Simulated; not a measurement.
# What BiSb (model cell, started as rocksalt type) distorts into

Which phase does BiSb (model cell, started as rocksalt type) fall into along its unstable mode, and how much energy does it gain?

Calculated with an electronic-structure code; DFT PBE, scalar-relativistic, plane waves, PAW.

The structure was built from a prototype and need not be the compound's stable phase.

## (1) The structure

Symmetry: Fm-3m, No. 225, cubic system. The conventional cell has a = 6.396 Å, b = 6.396 Å, c = 6.396 Å, α = 90.00°, β = 90.00°, γ = 90.00°. Bi has 6 Sb at 3.20 Å nearest. Sb has 6 Bi at 3.20 Å nearest. Farther neighbours are not listed.

## (2) Response at finite wavevector

The cell comes from relaxations at this level that are not shown. Stability and thermal properties need the whole zone. Linear response on a 4×4×4 q mesh gives force constants as far as a supercell of that size would.

Contents of input.yaml:

```yaml
crystal:
  lattice:
    - [0.0, 3.1979406162, 3.1979406162]
    - [3.1979406162, 0.0, 3.1979406162]
    - [3.1979406162, 3.1979406162, 0.0]
  atoms:
    - { symbol: Bi, position: [0.0, 0.0, 0.0] }
    - { symbol: Sb, position: [0.5, 0.5, 0.5] }
kpoints:
  mp_grid: { grid: [12, 12, 12] }
hamiltonian:
  xc: pbe
scf:
  occupations: { method: methfessel_paxton, width: 0.15 }
output:
  eigenvalues: true
phonons:
  method: dfpt
  qmesh: [4, 4, 4]
  temperatures: { t_max: 1000, t_step: 50 }
  qpath:
    path:
      - [[0.0, 0.0, 0.0], [0.5, 0.0, 0.5], [0.625, 0.25, 0.625]]
      - [[0.375, 0.375, 0.75], [0.0, 0.0, 0.0], [0.5, 0.5, 0.5], [0.5, 0.25, 0.75], [0.5, 0.0, 0.5]]
    npoints: 10
```

Command:

```sh
> dft run input.yaml --threads 4 --pin off --max-ram 7168MiB --backend cpu --events-out ev --progress --plain --runs-dir out
```

Numbers of over 12 decimals in the logs are rounded to 6 here.

Output:

```text
Engine: dft, aarch64-unknown-linux-gnu
Pseudopotentials: kind: paw
Pseudopotential: Bi, paw, valence charge 15, recommended cutoff 420 eV (normal), Bi.paw
Pseudopotential: Sb, paw, valence charge 15, recommended cutoff 420 eV (normal), Sb.paw
Functional definition: PBE
  parameter kappa = 0.804
  parameter beta = 0.066725
  exchange = pbe_x(kappa = kappa, mu = beta*pi^2/3)
  correlation = pbe_c(beta = beta)
Crystal: 2 atoms, lattice volume = 65.410 Å³
Basis set: ecut = 420 eV, 1243 PW (Γ), exchange–correlation on 64×64×64 points (8 copies of the dense FFT grid, shifted against one another)
Bands: 19, of which v1, the nominal top of the filled ones, is band 15 counted from 1 (14 counted from 0)
Symmetry: 48 space group operations
k-points: 72 of 1728
Non-local potential: Bi, projectors of the file, l = 0: 2, l = 1: 2, l = 2: 2, l = 3: 2
Non-local potential: Sb, projectors of the file, l = 0: 2, l = 1: 2, l = 2: 2, l = 3: 2
PAW form: soft (Blöchl's): semilocal exchange-correlation on the pseudo side does not see the compensation charge
PAW one-centre angular grid: Bi, 590 points (default); XC on 64 Gauss nodes
PAW one-centre angular grid: Sb, 590 points (default); XC on 64 Gauss nodes
Initial density: superposition of atomic densities (neutral atoms: chi_scale 0, normalization atom), corrected by the library's trained network
Initial wavefunctions: pseudopotential atomic-orbital guess
Functional: x = pbe(κ = 0.804, μ = 0.219515), c = pbe(β = 0.066725)
SCF iter   1: F=—  HF=-18880.965048 eV  |F-HF|=—  |Δ(HF+E_count)|=         —  Δρ=1.30e-3  dr2=1.99e-3  ethr=1.77e-3  ⟨swp⟩=5.8  Hψ=6724  notcnv=0
preconditioner: auto → Kerker (q_TF=auto, 2.396 Å⁻¹)  [metal: Δε(μ)=0.030 eV  Ē_g=8.644 eV  σ=0.150 eV  W_gap=0.16  n_scr=14 (ndim 8)  ℏωp=14.5 eV  f_vac=0.003  D(μ)=0.79/eV (n_scr^D=0)]
SCF iter   2: F=—  HF=-18880.962855 eV  |F-HF|=—  |Δ(HF+E_count)|=   2.19e-3  S|Δr|=    0.00e0  Δρ=6.48e-4  dr2=4.94e-4  ethr=6.65e-6  ⟨swp⟩=2.5  Hψ=3061  notcnv=0
SCF iter   3: F=—  HF=-18880.962838 eV  |F-HF|=—  |Δ(HF+E_count)|=   1.77e-5  S|Δr|=    0.00e0  Δρ=2.24e-4  dr2=3.25e-5  ethr=1.65e-6  ⟨swp⟩=2.9  Hψ=2429  notcnv=0
SCF iter   4: F=—  HF=-18880.962837 eV  |F-HF|=—  |Δ(HF+E_count)|=   6.12e-7  S|Δr|=    0.00e0  Δρ=1.05e-4  dr2=7.29e-6  ethr=1.08e-7  ⟨swp⟩=2.2  Hψ=2217  notcnv=0
SCF iter   5: F=—  HF=-18880.962851 eV  |F-HF|=—  |Δ(HF+E_count)|=   1.41e-5  S|Δr|=    0.00e0  Δρ=3.74e-5  dr2=1.08e-6  ethr=2.43e-8  ⟨swp⟩=2.0  Hψ=2450  notcnv=0
SCF iter   6: F=—  HF=-18880.962845 eV  |F-HF|=—  |Δ(HF+E_count)|=   5.71e-6  S|Δr|=    0.00e0  Δρ=1.20e-5  dr2=1.17e-7  ethr=3.60e-9  ⟨swp⟩=2.3  Hψ=2113  notcnv=0
SCF iter   7: F=—  HF=-18880.962845 eV  |F-HF|=—  |Δ(HF+E_count)|=   8.01e-9  S|Δr|=    0.00e0  Δρ=2.47e-6  dr2=4.85e-9  ethr=3.90e-10  ⟨swp⟩=2.0  Hψ=2452  notcnv=0
SCF iter   8: F=—  HF=-18880.962845 eV  |F-HF|=—  |Δ(HF+E_count)|=   4.79e-9  S|Δr|=    0.00e0  Δρ=1.13e-6  dr2=5.69e-10  ethr=1.62e-11  ⟨swp⟩=2.0  Hψ=2101  notcnv=0
SCF iter   9: F=—  HF=-18880.962845 eV  |F-HF|=—  |Δ(HF+E_count)|=  8.00e-11  S|Δr|=    0.00e0  Δρ=3.93e-7  dr2=8.85e-11  ethr=1.90e-12  ⟨swp⟩=2.1  Hψ=2183  notcnv=0
SCF iter  10: F=-18880.962845 eV  HF=-18880.962845 eV  |F-HF|=1.09e-11  |Δ(HF+E_count)|=  2.91e-11  S|Δr|=    0.00e0  Δρ=4.49e-8  dr2=1.40e-12  ethr=1.00e-12  ⟨swp⟩=4.9  Hψ=7195  notcnv=0
SCF 1 converged in 10 iterations: F = -18880.962845 eV  dr2 = 1.40e-12
  greatest PAW one-centre occupation: 0.996 electrons in one spin orbital (limit 2), on the Sb atom at site 1 (counted from 0), in its partial waves of l = 2
Initial density: read from a saved state, or passed on in memory by an earlier SCF of this step, an earlier step, the calling program or the single point that the run made first
iter 1 solved again at ethr=2.06e-7 eV; its pass at ethr=3.10e-3 eV (dr2=6.17e-5 eV) is discarded
SCF iter   1: F=—  HF=-18880.962856 eV  |F-HF|=—  |Δ(HF+E_count)|=         —  Δρ=2.01e-6  dr2=1.68e-9  ethr=2.06e-7  ⟨swp⟩=3.7  Hψ=10747  notcnv=0
eigensolver tolerance schedule: the retry pair's looser diagonalisation over-reported the residual by 36768.13 of it (diagonalisation noise at an unbounded share of the residual, at the tolerance the schedule requests for it); recorded, not acted on — ethr = c·dr2/N_el stays at c = 1.0e-1
preconditioner: auto → Kerker (q_TF=auto, 2.396 Å⁻¹)  [metal: Δε(μ)=0.048 eV  Ē_g=8.641 eV  σ=0.150 eV  W_gap=0.26  n_scr=14 (ndim 8)  ℏωp=14.5 eV  f_vac=0.001  D(μ)=0.79/eV (n_scr^D=0)]
SCF iter   2: F=—  HF=-18880.962845 eV  |F-HF|=—  |Δ(HF+E_count)|=   1.03e-5  S|Δr|=    0.00e0  Δρ=1.18e-6  dr2=6.52e-10  ethr=5.59e-12  ⟨swp⟩=3.8  Hψ=3775  notcnv=0
SCF iter   3: F=—  HF=-18880.962845 eV  |F-HF|=—  |Δ(HF+E_count)|=  2.47e-10  S|Δr|=    0.00e0  Δρ=7.36e-7  dr2=2.37e-10  ethr=2.17e-12  ⟨swp⟩=2.2  Hψ=2454  notcnv=0
SCF iter   4: F=—  HF=-18880.962845 eV  |F-HF|=—  |Δ(HF+E_count)|=  9.82e-11  S|Δr|=    0.00e0  Δρ=3.63e-7  dr2=5.39e-11  ethr=1.00e-12  ⟨swp⟩=2.1  Hψ=2443  notcnv=0
SCF iter   5: F=—  HF=-18880.962845 eV  |F-HF|=—  |Δ(HF+E_count)|=  1.09e-11  S|Δr|=    0.00e0  Δρ=2.38e-7  dr2=2.37e-11  ethr=1.00e-12  ⟨swp⟩=1.0  Hψ=1368  notcnv=0
SCF iter   6: F=-18880.962845 eV  HF=-18880.962845 eV  |F-HF|=3.64e-12  |Δ(HF+E_count)|=  1.09e-11  S|Δr|=    0.00e0  Δρ=1.39e-7  dr2=8.06e-12  ethr=1.00e-12  ⟨swp⟩=1.0  Hψ=3043  notcnv=0
SCF 2 converged in 6 iterations: F = -18880.962845 eV  dr2 = 8.06e-12
phonons: the bands overlap, so this run is a metal and interpolates without the dipole-dipole term. If the crystal is really an insulator or semiconductor, its LO-TO splitting is missing
NSCF: frozen V_eff on 72 k-points
WARN: eigensolver did not converge in 2 slots of this pass, the one above among them; of largest residual over every band (k=6): 1 band(s) unlocked (lowest unlocked band 18, counted from 0; max residual 1.34e-3 eV among the unlocked bands, 1.34e-3 eV over every band); of lowest unlocked band (k=6): band 18
NSCF: frozen V_eff on 163 k-points
DFPT response loops at q = (0, 0, 0) (fractional): preconditioner auto → Kerker (q_TF=auto, 2.396 Å⁻¹) (partly filled bands, converged f_vac=0.001); β = 1.00, the filter's whole step (`scf.mixing.beta` (0.50) is not read by the response loops under this deck's `scf.mixing.preconditioner`; to damp them name `kerker` or `kerker_dos`, under which they read `scf.mixing.beta`, and type it under 1.00, their step now; both keys bind the ground state too); Broyden in place of MSR1
NSCF: frozen V_eff on 1872 k-points
DFPT response loops at q = (0, 0, 0.25) (fractional): mixed as the last ones told, above
NSCF: frozen V_eff on 952 k-points
DFPT response loops at q = (0, 0, -0.5) (fractional): mixed as the last ones told, above
NSCF: frozen V_eff on 1020 k-points
DFPT response loops at q = (0, 0.25, 0.25) (fractional): mixed as the last ones told, above
NSCF: frozen V_eff on 3456 k-points
DFPT response loops at q = (0, 0.25, -0.5) (fractional): mixed as the last ones told, above
NSCF: frozen V_eff on 1872 k-points
DFPT response loops at q = (0, 0.25, -0.25) (fractional): mixed as the last ones told, above
NSCF: frozen V_eff on 560 k-points
DFPT response loops at q = (0, -0.5, -0.5) (fractional): mixed as the last ones told, above
NSCF: frozen V_eff on 1020 k-points
DFPT response loops at q = (0.25, -0.5, -0.25) (fractional): mixed as the last ones told, above
SCF converged after 10 iterations
Stability not checked: this state was not tested for a lower state beside it, because cold or Methfessel-Paxton smearing, or corrected tetrahedra, fill the levels in a way that the test cannot read (fill_not_monotonic; see scf.lower_state_search)
Free energy (F): -18880.962845 eV
Harris-Foulkes:  -18880.962845 eV  (|F-HF|=1.09e-11)
Internal energy: -18880.963201 eV  (E = F + TS)
E sigma→0 (E₀):  -18880.962934 eV
Entropy (-TS):   0.000356 eV (0.178 meV/atom)
Fermi energy:    9.703186 eV
--- Per-component energies (eV) ---
  E_band       = -278.433485
  E_kinetic    = 508.146485
  E_local      = -3129.718492  (includes V_loc(G=0)·N_el)
  E_nonlocal   = 922.305317
  E_hartree    = 1220.730980
  E_xc         = -289.381842
  E_vxc        = -240.014561  (∫ρ·V_xc dr)
  E_paw        = -15238.502306  (= ΣΔE_a)
  E_vpaw       = -780.613711  (= ΣTr[D̂ρ^β])
  E_aug_tail   = -0.000439  (compensation charges beyond the density's cutoff)
  E_ewald      = -2874.542905
  E_smearing   = 0.000356  (= −TS)
  E_closure    = 0.000000  (closes the sum)
  Σ components = -18880.962845   (vs F -18880.962845, Δ=0.00e0)
--- Band table (eV; the first three rows and the last of 72) ---
  k-point 0: bands = [... 11 lower, 3.7065, 8.2855, 8.2855, 8.2855, 12.9007, 12.9007, 12.9007, 14.9022]
  k-point 1: bands = [... 11 lower, 3.4846, 8.3056, 8.3056, 8.3877, 12.5934, 12.6115, 12.6115, 14.7412]
  k-point 2: bands = [... 11 lower, 2.9103, 8.3718, 8.3718, 8.6146, 11.9382, 11.9615, 11.9615, 14.7042]
  k-point 71: bands = [... 11 lower, 0.9333, 5.3805, 5.3805, 9.7508, 10.0729, 15.0015, 15.0015, 15.6526]
--- Phonons (Γ-DFPT): 2 representative perturbations + reference (Σ response iterations 6) ---
  ASR residual: 4.497e-5 → 0.000e0 eV/Å²; symmetrization residual: 4.618e-5 eV/Å²
  ASR residual per site (eV/Å²): 4.50e-5 1.58e-5
  Γ frequencies (cm⁻¹): -109.31 -109.31 -109.31 0.00 0.00 0.00
--- Phonons (arbitrary-q DFPT): 8 irreducible q on the 4×4×4 mesh ---
  q = [0.0000, 0.0000, 0.0000] (star 1, of the zone-centre solve; hermiticity 2.73e-5, symmetrization 1.77e-12): -109.31 -109.31 -109.31 -0.00 -0.00 0.00
  q = [0.0000, 0.0000, 0.2500] (star 8, 2 solved perturbations on 936 of 1728 k-point pairs; hermiticity 8.57e-6, symmetrization 3.49e-12): 45.72 45.72 58.65 96.60 96.60 110.28
  q = [0.0000, 0.0000, -0.5000] (star 4, 2 solved perturbations on 476 of 1728 k-point pairs; hermiticity 1.34e-8, symmetrization 7.38e-9): 71.88 71.88 91.58 102.13 102.13 114.31
  q = [0.0000, 0.2500, 0.2500] (star 6, 4 solved perturbations in 1608 linear systems a pass and spin channel, the states on 510 of 1728 k-point pairs; hermiticity 3.96e-5, symmetrization 1.49e-12): 16.83 16.83 43.40 43.40 75.35 101.37
  q = [0.0000, 0.2500, -0.5000] (star 24, 4 solved perturbations in 5328 linear systems a pass and spin channel, the states on 1728 of 1728 k-point pairs; hermiticity 7.31e-5, symmetrization 6.35e-9): 48.27 50.68 58.25 85.55 88.29 101.45
  q = [0.0000, 0.2500, -0.2500] (star 12, 4 solved perturbations in 2892 linear systems a pass and spin channel, the states on 936 of 1728 k-point pairs; hermiticity 2.74e-5, symmetrization 2.38e-12): 24.78 38.35 67.57 82.35 96.47 107.32
  q = [0.0000, -0.5000, -0.5000] (star 3, 4 solved perturbations in 886 linear systems a pass and spin channel, the states on 280 of 1728 k-point pairs; hermiticity 5.58e-5, symmetrization 5.89e-8): 17.54 17.54 29.30 63.29 69.51 69.51
  q = [0.2500, -0.5000, -0.2500] (star 6, 4 solved perturbations in 1544 linear systems a pass and spin channel, the states on 510 of 1728 k-point pairs; hermiticity 2.49e-5, symmetrization 1.32e-8): 30.50 30.50 65.55 65.55 72.14 101.04
  sum rule: each row above includes the acoustic sum rule's correction from the zone centre's row sums; it moved no ω² by more than (0.24 cm⁻¹)²
  mesh force constants: q→R imaginary residual 2.72e-18; ASR residual 4.497e-5 → 0.000e0 eV/Å²; symmetrization residual 2.220e-15 eV/Å²
  interpolated dispersion: 62 rows × 6 modes
  density of states and harmonic sums: on the 20×20×20 q-mesh, interpolated from the force constants of a 4×4×4 supercell (no non-analytic term)
  largest difference from the sums on the solved wave vectors: F 4.74e-3 eV, S 7.42e-6 and C_V 2.13e-6 eV/K
  zero-point energy: 0.025196 eV/cell   skipped modes (ω ≤ 0): 47, of them read as no rigid motion or as one in doubt: 44 (8.188e-2 modes/cell left out, lowest -109.31 cm⁻¹)   left out of the sums: 1.37e-2 of the cell's modes: C_V's classical limit lies that fraction below 3 k_B per atom; for a crystal, a wire or a layer, F and S can be off by more, and a phonons.interpolated_qmesh denser along its periods is the remedy for the sampling
```

It took 7 min on 4 threads of Arm Neoverse V2, shared host; peak memory 4 GiB.

Numbers from this step:

```
volume per atom                                         : 32.70 Å³
gap on the k-mesh                                       : 0 eV
sum-rule residual before enforcement                    : 4.50e-5 eV/Å²
lowest frequency on the path                            : -109.3 cm⁻¹
point group                                             : m-3m
highest frequency on the path or at a solved wavevector : 126.2 cm⁻¹
highest optical mode at the zone centre (no LO-TO term) : -109.3 cm⁻¹
lowest optical zone-centre mode                         : -109.3 cm⁻¹
lowest mode on the q mesh (acoustic modes at Γ apart)   : -109.3 cm⁻¹
```

Frequencies (cm⁻¹) solved at each irreducible wavevector; negative means imaginary. Frequencies by wavevector, by row:

```
q in reciprocal lattice units  star  mode 1  mode 2  mode 3  mode 4  mode 5  mode 6
                        0 0 0     1  -109.3  -109.3  -109.3       0       0       0
                     0 0 0.25     8    45.7    45.7    58.6    96.6    96.6   110.3
                     0 0 -0.5     4    71.9    71.9    91.6   102.1   102.1   114.3
                  0 0.25 0.25     6    16.8    16.8    43.4    43.4    75.3   101.4
                  0 0.25 -0.5    24    48.3    50.7    58.2    85.5    88.3   101.5
                 0 0.25 -0.25    12    24.8    38.4    67.6    82.3    96.5   107.3
                  0 -0.5 -0.5     3    17.5    17.5    29.3    63.3    69.5    69.5
              0.25 -0.5 -0.25     6    30.5    30.5    65.5    65.5    72.1     101
```

Interpolated from a 4×4×4 q mesh. Phonon branches along the path, in cm⁻¹:

```
    point  branch 1  branch 2  branch 3  branch 4  branch 5  branch 6
        Γ      -109      -109      -109         0         0         0
  halfway        17        17        43        43        75       101
        X        18        18        29        63        70        70
  halfway        28        33        34        63        78        85
        U        38        38        49        54        90       106
jump to K        38        38        49        54        90       106
  halfway        28        59        60        71       105       115
        Γ      -109      -109      -109         0         0         0
  halfway        46        46        59        97        97       110
        L        72        72        92       102       102       114
  halfway        48        52        74        85        89       106
        W        30        30        66        66        72       101
  halfway        32        34        44        64        74        95
        X        18        18        29        63        70        70
```

The phonon branches as a text plot (rows in cm⁻¹):

```
    121 |                                    ****
    111 |                  ******           **** *****
    102 |    ****        **    ***              ***** ********
     92 |        *      *******  *          *   *** ***       *
     82 |         **   **    ***           *   *   ** ***
     72 |   *  **   ***     *   * **       *  * **** ************
     62 |    **   *******  * *******        ****   ***   ********
     53 |   *    *       ** *    *         * *       **      *
     43 |      **       *****  *  **      * *         ***
     33 |  * **  *********** **   ***     **            *********
     23 | * *   *   * **     *****  *    **                    **
     13 | **   *     *      *        *  *
      4 |*                            **
     -6 |    **
    -16 |
    -26 |                         **      *
    -36 |
    -46 |  **                       *
    -55 |                           *
    -65 |
    -75 |  *                        *    *
    -85 |
    -95 | *                          *
   -104 |**                          ****
         Γ           X  U|K            Γ         L        W     X
```

Symmetry leaves 8 wavevectors to solve. The lowest mode among them, the acoustic zeros apart, lies at Γ and is imaginary, 109.3i cm⁻¹, so the energy falls along it.

## (3) The mode frozen in, largest atomic shift 0 Å

The mode followed lies at Γ with frequency 109.3i cm⁻¹ and is 3-fold degenerate, the softest among the wavevectors solved. At small amplitude the distorted cell has space group no. 160 by a symmetry search on the positions. The undistorted cell that holds it gives the zero of energy on the same k mesh.

input.yaml, the sections that differ from step 2:

```yaml
output:
  forces: true
  stress: true
  eigenvalues: true
# crystal, kpoints, hamiltonian, scf: as in step 2
# phonons: removed
```

Output:

```text
[...]
Crystal: 2 atoms, lattice volume = 65.410 Å³
Basis set: ecut = 420 eV, 1243 PW (Γ), exchange–correlation on 64×64×64 points (8 copies of the dense FFT grid, shifted against one another)
Bands: 19, of which v1, the nominal top of the filled ones, is band 15 counted from 1 (14 counted from 0)
Symmetry: 48 space group operations
[...]
k-points: 72 of 1728
[...]
--- Band table (eV; the first three rows and the last of 72) ---
  k-point 0: bands = [... 11 lower, 3.7065, 8.2855, 8.2855, 8.2855, 12.9007, 12.9007, 12.9007, 14.9022]
  k-point 1: bands = [... 11 lower, 3.4846, 8.3056, 8.3056, 8.3878, 12.5934, 12.6115, 12.6115, 14.7413]
  k-point 2: bands = [... 11 lower, 2.9103, 8.3718, 8.3718, 8.6146, 11.9382, 11.9615, 11.9615, 14.7043]
  k-point 71: bands = [... 11 lower, 0.9333, 5.3805, 5.3805, 9.7508, 10.0729, 15.0015, 15.0015, 15.6527]
[key lines of the parts left out:]
SCF converged after 7 iterations
Free energy (F): -18880.962845 eV
Fermi energy:    9.703201 eV
P = ⅓ Tr σ = -0.0056 GPa (-0.056 kbar)
```

It took 1.2 s on 4 threads; peak memory 0.4 GiB.

Numbers from this step:

| Property | Result |
| --- | --- |
| pressure | -0.005567 GPa |
| energy from the undistorted cell | 0 meV/atom |

The run ends at a pressure of -0.01 GPa.

## (4) The mode frozen in, largest atomic shift 0.22 Å

The atoms are moved along the unstable eigenvector, the largest shift by 0.22 Å, with the cell fixed.

input.yaml, the sections that differ from step 3:

```yaml
crystal:
  lattice:
    - [0.0, 3.1979406162, 3.1979406162]
    - [3.1979406162, 0.0, 3.1979406162]
    - [3.1979406162, 3.1979406162, 0.0]
  atoms:
    - { symbol: Bi, position: [-0.0347121889, 0.0115707296, 0.0115707296] }
    - { symbol: Sb, position: [0.5595775881, 0.480140804, 0.480140804] }
# kpoints, hamiltonian, scf, output: as in step 3
```

Output:

```text
[...]
Crystal: 2 atoms, lattice volume = 65.410 Å³
Basis set: ecut = 420 eV, 1243 PW (Γ), exchange–correlation on 64×64×64 points (8 copies of the dense FFT grid, shifted against one another)
Bands: 19, of which v1, the nominal top of the filled ones, is band 15 counted from 1 (14 counted from 0)
Symmetry: 6 space group operations
[...]
k-points: 189 of 1728 (time reversal used)
[...]
--- Band table (eV; the first three rows and the last of 189) ---
  k-point 0: bands = [... 11 lower, 3.8213, 8.1835, 8.1835, 8.5451, 12.2613, 12.8040, 12.8040, 15.0941]
  k-point 1: bands = [... 11 lower, 3.5860, 8.1866, 8.2728, 8.5653, 12.1246, 12.5702, 12.6135, 14.8348]
  k-point 2: bands = [... 11 lower, 2.9830, 8.2009, 8.4254, 8.6585, 11.6991, 12.0797, 12.1311, 14.6706]
  k-point 188: bands = [... 11 lower, 0.8028, 8.7556, 8.7556, 8.7884, 10.0078, 10.0078, 10.5005, 17.2207]
[key lines of the parts left out:]
SCF converged after 6 iterations
Free energy (F): -18881.016702 eV
Fermi energy:    9.692723 eV
P = ⅓ Tr σ = 1.8985 GPa (18.985 kbar)
```

Wall time 4.5 s (4 threads); peak memory 0.54 GiB; 17 s of CPU time.

Numbers from this step:

* pressure: 1.899 GPa
* gap on the k-mesh: 0.1220 eV
* energy from the undistorted cell: -26.98 meV/atom

The energy, extrapolated to zero smearing, is -26.98 meV/atom against the undistorted cell.

The run ends at a pressure of 1.90 GPa, with forces up to 0.22 eV/Å.

[end of part 1 of 3]

[Logs are printed without paths, hosts, clocks, repeated set-up lines and the standing remarks that a program may print on its own settings, such as how far it seeks lower states.]

[Hosts, paths, dates, database ids (printed as entryN), source tags and the programs' standing remarks are cut or masked in the printed files.]
